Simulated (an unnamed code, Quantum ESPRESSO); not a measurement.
## MgH2 (invented, CdI2 type): band edges in two programs

Wanted: the same band-edge quantities of MgH2 (invented, CdI2 type) from two programs at one cell.

Main program and level: Quantum ESPRESSO 7.5 and the unnamed code; DFT LDA, scalar-relativistic, plane waves, GBRV ultrasoft pseudopotentials, in the first sound run; inputs show where later runs differ.

## (1) Starting point

The structure is trigonal, space group P-3m1 (No. 164). The conventional cell has a = 2.967 Å, b = 2.967 Å, c = 4.184 Å, α = 90.00°, β = 90.00°, γ = 120.00°. Nearest to Mg lie 6 H at 1.95 Å. Nearest to H lie 3 Mg at 1.95 Å. Farther neighbours are not listed.

## (2) Ground state, Quantum ESPRESSO

The self-consistent density of the unstrained cell, on which its band runs build.

scf.in

```
&CONTROL
  calculation = 'scf'
  prefix      = 'x'
  outdir      = './tmp'
  pseudo_dir  = './pseudo'
  tprnfor     = .true.
  tstress     = .true.
/
&SYSTEM
  ibrav       = 0
  nat         = 3
  ntyp        = 2
  ecutwfc     = 45.0
  ecutrho     = 270.0
  occupations = 'fixed'
  nbnd        = 8
/
&ELECTRONS
  conv_thr         = 1.0d-12
  mixing_beta      = 0.7
  electron_maxstep = 100
/
ATOMIC_SPECIES
 Mg     24.3050  Mg.upf
 H       1.0080  H.upf
CELL_PARAMETERS angstrom
     2.967122932    0.000000000    0.000000000
    -1.483561466    2.569603835    0.000000000
     0.000000000    0.000000000    4.183560042
ATOMIC_POSITIONS crystal
 Mg     0.000000000   0.000000000   0.000000000
 H      0.333333333   0.666666667   0.223590574
 H      0.666666667   0.333333333   0.776409426
K_POINTS automatic
 9 9 4 0 0 0
```

Run with:

```sh
> OMP_NUM_THREADS=1 mpirun -n 4 pw.x -nk 4 -in scf.in > scf.out
```

The log of the run:

```text
Program PWSCF v.7.5

     This program is part of the open-source Quantum ESPRESSO suite
     for quantum simulation of materials; please cite
         "P. Giannozzi et al., J. Phys.:Condens. Matter 21 395502 (2009);
         "P. Giannozzi et al., J. Phys.:Condens. Matter 29 465901 (2017);
         "P. Giannozzi et al., J. Chem. Phys. 152 154105 (2020);
     in publications or presentations arising from this work. More details at

     Message from routine setup:
     using ibrav=0 with symmetry is DISCOURAGED, use correct ibrav instead

     G-vector sticks info
     --------------------
     sticks:   dense  smooth     PW     G-vecs:    dense   smooth      PW
     Sum         583     379    121                16187     8763    1567

     Using Slab Decomposition

     bravais-lattice index     =            0
     lattice parameter (alat)  =       5.6070  a.u.
     unit-cell volume          =     215.2506 (a.u.)^3
     number of atoms/cell      =            3
     number of atomic types    =            2
     number of electrons       =        12.00
     number of Kohn-Sham states=            8
     kinetic-energy cutoff     =      45.0000  Ry
     charge density cutoff     =     270.0000  Ry
     scf convergence threshold =      1.0E-12
     mixing beta               =       0.7000
     number of iterations used =            8  plain     mixing
     Exchange-correlation=  SLA  PZ   NOGX NOGC
                           (   1   1   0   0   0   0   0)

     celldm(1)=   5.607050  celldm(2)=   0.000000  celldm(3)=   0.000000
     celldm(4)=   0.000000  celldm(5)=   0.000000  celldm(6)=   0.000000

     crystal axes: (cart. coord. in units of alat)
               a(1) = (   1.000000   0.000000   0.000000 )
               a(2) = (  -0.500000   0.866025   0.000000 )
               a(3) = (   0.000000   0.000000   1.409972 )

     reciprocal axes: (cart. coord. in units 2 pi/alat)
               b(1) = (  1.000000  0.577350 -0.000000 )
               b(2) = (  0.000000  1.154701  0.000000 )
               b(3) = (  0.000000 -0.000000  0.709234 )

     PseudoPot. # 1 for Mg read from file:
     ./pseudo/Mg.upf
     Pseudo is Ultrasoft, Zval = 10.0
     Using radial grid of  821 points,  7 beta functions with:
                l(1) =   0
                l(2) =   0
                l(3) =   0
                l(4) =   1
                l(5) =   1
                l(6) =   2
                l(7) =   2
     Q(r) pseudized with  8 coefficients,  rinner =    1.200   1.200   1.200
                                                       1.200   1.200

     PseudoPot. # 2 for H  read from file:
     ./pseudo/H.upf
     Pseudo is Ultrasoft, Zval =  1.0
     Using radial grid of  615 points,  2 beta functions with:
                l(1) =   0
                l(2) =   0
     Q(r) pseudized with  8 coefficients,  rinner =    0.700

     atomic species   valence    mass     pseudopotential
     Mg               10.00    24.30500     Mg( 1.00)
     H                 1.00     1.00800     H ( 1.00)

     12 Sym. Ops., with inversion, found

   Cartesian axes

     site n.     atom                  positions (alat units)
         1        Mg     tau(   1) = (   0.0000000   0.0000000   0.0000000  )
         2        H      tau(   2) = (  -0.0000000   0.5773503   0.3152564  )
         3        H      tau(   3) = (   0.5000000   0.2886751   1.0947155  )

     number of k points=    43
                       cart. coord. in units 2pi/alat
        k(    1) = (   0.0000000   0.0000000   0.0000000), wk =   0.0061728
        k(    2) = (   0.0000000   0.0000000   0.1773085), wk =   0.0123457
        k(    3) = (   0.0000000   0.0000000  -0.3546170), wk =   0.0061728
        k(    4) = (   0.0000000   0.1283001   0.0000000), wk =   0.0370370
        k(    5) = (   0.0000000   0.1283001   0.1773085), wk =   0.0370370
        k(    6) = (   0.0000000   0.1283001  -0.3546170), wk =   0.0370370
        k(    7) = (   0.0000000   0.2566001   0.0000000), wk =   0.0370370
        k(    8) = (   0.0000000   0.2566001   0.1773085), wk =   0.0370370
        k(    9) = (   0.0000000   0.2566001  -0.3546170), wk =   0.0370370
        k(   10) = (   0.0000000   0.3849002   0.0000000), wk =   0.0370370
        k(   11) = (   0.0000000   0.3849002   0.1773085), wk =   0.0370370
        k(   12) = (   0.0000000   0.3849002  -0.3546170), wk =   0.0370370
        k(   13) = (   0.0000000   0.5132002   0.0000000), wk =   0.0370370
        k(   14) = (   0.0000000   0.5132002   0.1773085), wk =   0.0370370
        k(   15) = (   0.0000000   0.5132002  -0.3546170), wk =   0.0370370
        k(   16) = (   0.1111111   0.1924501   0.0000000), wk =   0.0370370
[...]
k(   36) = (   0.3333333   0.5773503  -0.3546170), wk =   0.0123457
        k(   37) = (   0.0000000   0.1283001  -0.1773085), wk =   0.0370370
        k(   38) = (   0.0000000   0.2566001  -0.1773085), wk =   0.0370370
        k(   39) = (   0.0000000   0.3849002  -0.1773085), wk =   0.0370370
        k(   40) = (   0.0000000   0.5132002  -0.1773085), wk =   0.0370370
        k(   41) = (  -0.1111111   0.3207501  -0.1773085), wk =   0.0740741
        k(   42) = (  -0.1111111   0.4490502  -0.1773085), wk =   0.0740741
        k(   43) = (  -0.2222222   0.5132002  -0.1773085), wk =   0.0740741

     Dense  grid:    16187 G-vectors     FFT dimensions: (  30,  30,  45)

     Smooth grid:     8763 G-vectors     FFT dimensions: (  24,  24,  36)

     Initial potential from superposition of free atoms

     starting charge      11.6998, renormalised to      12.0000
     Starting wfcs are    7 randomized atomic wfcs +    1 random wfcs

     per-process dynamical memory:    18.0 Mb

     Self-consistent Calculation

     iteration #  1     ecut=    45.00 Ry     beta= 0.70
     Davidson diagonalization with overlap
     ethr =  1.00E-02,  avg # of iterations =  5.2

     total energy              =    -127.33616000 Ry
     estimated scf accuracy    <       0.27426663 Ry

     iteration #  2     ecut=    45.00 Ry     beta= 0.70
     Davidson diagonalization with overlap
     ethr =  2.29E-03,  avg # of iterations =  2.0

     total energy              =    -127.38804860 Ry
     estimated scf accuracy    <       0.00738405 Ry

     iteration #  3     ecut=    45.00 Ry     beta= 0.70
     Davidson diagonalization with overlap
     ethr =  6.15E-05,  avg # of iterations =  3.1

     total energy              =    -127.38898526 Ry
     estimated scf accuracy    <       0.00020040 Ry

     iteration #  4     ecut=    45.00 Ry     beta= 0.70
     Davidson diagonalization with overlap
     ethr =  1.67E-06,  avg # of iterations =  3.0

     total energy              =    -127.38899068 Ry
     estimated scf accuracy    <       0.00000815 Ry

     iteration #  5     ecut=    45.00 Ry     beta= 0.70
     Davidson diagonalization with overlap
     ethr =  6.79E-08,  avg # of iterations =  1.3

     total energy              =    -127.38899106 Ry
     estimated scf accuracy    <       0.00000008 Ry

     iteration #  6     ecut=    45.00 Ry     beta= 0.70
     Davidson diagonalization with overlap
     ethr =  6.77E-10,  avg # of iterations =  2.0

     total energy              =    -127.38899108 Ry
     estimated scf accuracy    <          2.8E-09 Ry

     iteration #  7     ecut=    45.00 Ry     beta= 0.70
     Davidson diagonalization with overlap
     ethr =  2.36E-11,  avg # of iterations =  1.7

     total energy              =    -127.38899108 Ry
     estimated scf accuracy    <          6.9E-11 Ry

     iteration #  8     ecut=    45.00 Ry     beta= 0.70
     Davidson diagonalization with overlap
     ethr =  5.76E-13,  avg # of iterations =  2.1

     End of self-consistent calculation

          k = 0.0000 0.0000 0.0000 (  1079 PWs)   bands (ev):

   -71.7222 -39.1774 -39.1254 -39.1254  -5.4138   0.7236   6.4149  14.3362

          k = 0.0000 0.0000 0.1773 (  1091 PWs)   bands (ev):

   -71.7222 -39.1778 -39.1254 -39.1254  -5.0523  -0.6418   8.5933  14.4714

          k = 0.0000 0.0000-0.3546 (  1072 PWs)   bands (ev):

   -71.7222 -39.1779 -39.1254 -39.1254  -4.5096  -1.8690  11.6277  13.2978

          k = 0.0000 0.1283 0.0000 (  1089 PWs)   bands (ev):

   -71.7215 -39.1765 -39.1325 -39.1271  -5.1562   0.8603   6.6766  11.8786

          k = 0.0000 0.1283 0.1773 (  1089 PWs)   bands (ev):

   -71.7215 -39.1767 -39.1325 -39.1271  -4.7972  -0.4528   8.6516  12.3564

          k = 0.0000 0.1283-0.3546 (  1078 PWs)   bands (ev):

   -71.7215 -39.1769 -39.1325 -39.1271  -4.2579  -1.6544  10.6139  13.1366

          k = 0.0000 0.2566 0.0000 (  1102 PWs)   bands (ev):

   -71.7197 -39.1739 -39.1505 -39.1313  -4.3997   1.1788   7.3867   9.0192

          k = 0.0000 0.2566 0.1773 (  1091 PWs)   bands (ev):

   -71.7197 -39.1742 -39.1505 -39.1313  -4.0502   0.0554   8.1823  10.2633

          k = 0.0000 0.2566-0.3546 (  1084 PWs)   bands (ev):

   -71.7197 -39.1744 -39.1505 -39.1313  -3.5246  -1.0433   8.3458  11.1686

          k = 0.0000 0.3849 0.0000 (  1090 PWs)   bands (ev):

   -71.7176 -39.1714 -39.1705 -39.1361  -3.2057   1.2599   6.6649   8.9111

          k = 0.0000 0.3849 0.1773 (  1090 PWs)   bands (ev):

   -71.7176 -39.1715 -39.1706 -39.1361  -2.8787   0.5895   6.4136   8.7870

          k = 0.0000 0.3849-0.3546 (  1104 PWs)   bands (ev):

   -71.7176 -39.1717 -39.1706 -39.1361  -2.3923  -0.2050   6.1083   8.3908

          k = 0.0000 0.5132 0.0000 (  1104 PWs)   bands (ev):

   -71.7162 -39.1842 -39.1691 -39.1393  -1.7966   0.4712   6.0791   9.1333

          k = 0.0000 0.5132 0.1773 (  1096 PWs)   bands (ev):

   -71.7162 -39.1841 -39.1693 -39.1392  -1.5221   0.4105   5.5415   7.1523

          k = 0.0000 0.5132-0.3546 (  1088 PWs)   bands (ev):

   -71.7162 -39.1841 -39.1696 -39.1392  -1.1417   0.2485   4.9899   6.1528

          k = 0.1111 0.1925 0.0000 (  1106 PWs)   bands (ev):

   -71.7203 -39.1747 -39.1445 -39.1307  -4.6489   1.0926   7.1791   9.9729

          k = 0.1111 0.1925 0.1773 (  1096 PWs)   bands (ev):

[...]
k = 0.1111 0.1925-0.3546 (  1074 PWs)   bands (ev):

[...]
k = 0.1111 0.3208 0.0000 (  1093 PWs)   bands (ev):

[...]
k = 0.1111 0.3208 0.1773 (  1097 PWs)   bands (ev):

[...]
k = 0.1111 0.3208-0.3546 (  1094 PWs)   bands (ev):

[...]
k = 0.1111 0.4491 0.0000 (  1102 PWs)   bands (ev):

[...]
k = 0.1111 0.4491 0.1773 (  1101 PWs)   bands (ev):

[...]
k = 0.1111 0.4491-0.3546 (  1098 PWs)   bands (ev):

[...]
k = 0.1111 0.5774 0.0000 (  1102 PWs)   bands (ev):

[...]
k = 0.1111 0.5774 0.1773 (  1098 PWs)   bands (ev):

[...]
k = 0.1111 0.5774-0.3546 (  1102 PWs)   bands (ev):

[...]
k = 0.2222 0.3849 0.0000 (  1092 PWs)   bands (ev):

[...]
k = 0.2222 0.3849 0.1773 (  1099 PWs)   bands (ev):

[...]
k = 0.2222 0.3849-0.3546 (  1100 PWs)   bands (ev):

[...]
k = 0.2222 0.5132 0.0000 (  1116 PWs)   bands (ev):

[...]
k = 0.2222 0.5132 0.1773 (  1107 PWs)   bands (ev):

[...]
k = 0.2222 0.5132-0.3546 (  1106 PWs)   bands (ev):

[...]
k = 0.3333 0.5774 0.0000 (  1134 PWs)   bands (ev):

[...]
k = 0.3333 0.5774 0.1773 (  1107 PWs)   bands (ev):

[...]
k = 0.3333 0.5774-0.3546 (  1104 PWs)   bands (ev):

   -71.7153 -39.1682 -39.1675 -39.1675   0.1685   0.1685   6.7281   6.7281

          k = 0.0000 0.1283-0.1773 (  1089 PWs)   bands (ev):

   -71.7215 -39.1767 -39.1325 -39.1271  -4.7970  -0.4520   8.5832  12.4282

          k = 0.0000 0.2566-0.1773 (  1091 PWs)   bands (ev):

   -71.7197 -39.1742 -39.1505 -39.1313  -4.0489   0.0645   7.6499  11.0853

          k = 0.0000 0.3849-0.1773 (  1090 PWs)   bands (ev):

   -71.7176 -39.1716 -39.1705 -39.1361  -2.8771   0.6318   5.7893   9.7194

          k = 0.0000 0.5132-0.1773 (  1096 PWs)   bands (ev):

   -71.7162 -39.1841 -39.1693 -39.1392  -1.5266   0.4555   5.0985   7.6755

          k =-0.1111 0.3208-0.1773 (  1097 PWs)   bands (ev):

   -71.7183 -39.1722 -39.1621 -39.1367  -3.3319   0.4712   6.7672  10.2647

          k =-0.1111 0.4491-0.1773 (  1101 PWs)   bands (ev):

   -71.7166 -39.1775 -39.1698 -39.1420  -2.0303   0.7371   5.3999   8.6417

          k =-0.2222 0.5132-0.1773 (  1107 PWs)   bands (ev):

   -71.7156 -39.1765 -39.1685 -39.1541  -0.9566   0.5554   5.7964   7.6302

     highest occupied, lowest unoccupied level (ev):     1.3373    4.9899

!    total energy              =    -127.38899108 Ry
     estimated scf accuracy    <          3.4E-13 Ry

     The total energy is the sum of the following terms:
     one-electron contribution =    -117.86430637 Ry
     hartree contribution      =      56.59601973 Ry
     xc contribution           =     -17.83847941 Ry
     ewald contribution        =     -48.28222503 Ry

     convergence has been achieved in   8 iterations

     Forces acting on atoms (cartesian axes, Ry/au):

     atom    1 type  1   force =     0.00000000   -0.00000000    0.00000000
     atom    2 type  2   force =     0.00000000    0.00000000    0.00000266
     atom    3 type  2   force =     0.00000000    0.00000000   -0.00000266

     Total force =     0.000004     Total SCF correction =     0.000000

     Computing stress (Cartesian axis) and pressure

          total   stress  (Ry/bohr**3)                   (kbar)     P=       -0.20
  -0.00000060   0.00000000   0.00000000           -0.09        0.00        0.00
   0.00000000  -0.00000060   0.00000000            0.00       -0.09        0.00
   0.00000000   0.00000000  -0.00000284            0.00        0.00       -0.42

     Writing all to output data dir ./tmp/x.save/ :
     XML data file, charge density, pseudopotentials, collected wavefunctions

   JOB DONE.
```

Run time: 2.3 s. Hardware: 4 MPI ranks of Arm Neoverse V1, shared host; peak memory 0.08 GiB.

A gap read on the k-mesh alone can miss the band edges.

This step gave:

- free energy: -1733.2155 eV
- energy per atom: -577.7385 eV
- volume per atom: 10.63 Å³
- pressure: -0.02 GPa
- gap on the ground-state mesh: 3.653 eV

At this level the gap is 3.65 eV on the k-mesh of the self-consistent run, which can miss the band edges.

[end of part 1 of 4]

[Launcher and loader lines and one remark on files are left out of these logs.]

[Logs are printed without paths, hosts, clocks, repeated set-up lines and the standing remarks that a program may print on its own settings, such as how far it seeks lower states.]

[Hosts, paths, dates, database ids (printed as entryN), source tags and the programs' standing remarks are cut or masked in the printed files.]
